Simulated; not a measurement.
**What do other settings change for C(111) slab, H on the bottom face (81 atoms)?**

The cell holds 81 atoms: 72 C and 9 H. Its edges and angles: a = 7.567 Å, b = 7.567 Å, c = 19.783 Å, α = 90.0°, β = 90.0°, γ = 120.0°. It derives from C (diamond-structure). Diamond-structure C (a = 3.567 Å), (111) slab of 8 atomic planes, 3 x 3 surface cells, H on the broken bonds of the bottom face, 12 Å of vacuum; displaced by a Gaussian of 0.02 Å. Regions: slab, 72 atoms (72 C); hydrogen, 9 atoms (9 H). Vacuum lies along c.

Geometry: as built.

Reference run: Kohn-Sham DFT, PBE+D3(BJ), PAW (set soft_2), plane waves, cutoff 420 eV, k-mesh 2×2×1, fermi-dirac smearing of 0.05 eV.

| Quantity | Value |
| --- | --- |
| r.m.s. force component | 1.476 eV/Å |
| spacing of highest filled and lowest empty level | 0.0157 eV |
| SCF cycles | 19 |
| time | 31 s on 4 threads of Intel Xeon Platinum 8375C at 2.90GHz (Ice Lake), shared host |

**Question.** The same geometry is run again with each of these changes. How far do the results move, and how long does each run take?
- functional revPBE+D3(BJ)
- k-mesh 3×3×1
- support functions high

Each row is set against the plane-wave reference (Kohn-Sham DFT, PBE+D3(BJ), PAW (set soft_2), plane waves; r.m.s. force component 1.48 eV/Å). Energies are set beside the reference only for runs with its functional, potentials and electron count. Times are for 4 threads of Intel Xeon Platinum 8375C at 2.90GHz (Ice Lake), shared host. The reference's time includes the DOS and grids, which some other runs skip.

| run | Δ force, r.m.s. (meV/Å) | share of r.m.s. force (%) | Δ energy (meV/atom) | cycles | time | host memory (GiB) |
| --- | --- | --- | --- | --- | --- | --- |
| reference | - | - | - | 19 | 31 s | 4.4 |
| functional revPBE+D3(BJ) | 28.2 | 1.91 | - | 19 | 33 s | 4.4 |
| k-mesh 3×3×1 | 15.0 | 1.02 | -2.35 | 21 | 62 s | 4.4 |
| support functions high | 2.34 | 0.159 | -3.84 | 26 | 6.2 min | 4.7 |

The change to functional revPBE+D3(BJ) moves the forces by 28 meV/Å r.m.s. (1.9 %). Among numerical settings the force difference runs from 2.3 meV/Å (support functions high) to 15 meV/Å (k-mesh 3×3×1). The tighter setting k-mesh 3×3×1 moves forces by 1.0 %, so the reference isn't converged in that respect. At 81 atoms the run with support functions high takes roughly 12 times the time of plane waves (whose run also made extra analyses, so the like-for-like ratio is larger), in 26 SCF cycles against 19. Differences between support functions and plane waves include what basis error the plane-wave run still has. The slab bears a dipole and has periodic images along its normal, so a spurious field crosses the vacuum. The main run has no spin polarisation, so any moments at edges, vacancies or dangling bonds can't form in it. The electron count is odd and the run has no spin polarisation.

[Hosts, paths, dates, database ids (printed as entryN), source tags and the programs' standing remarks are cut or masked in the printed files.]
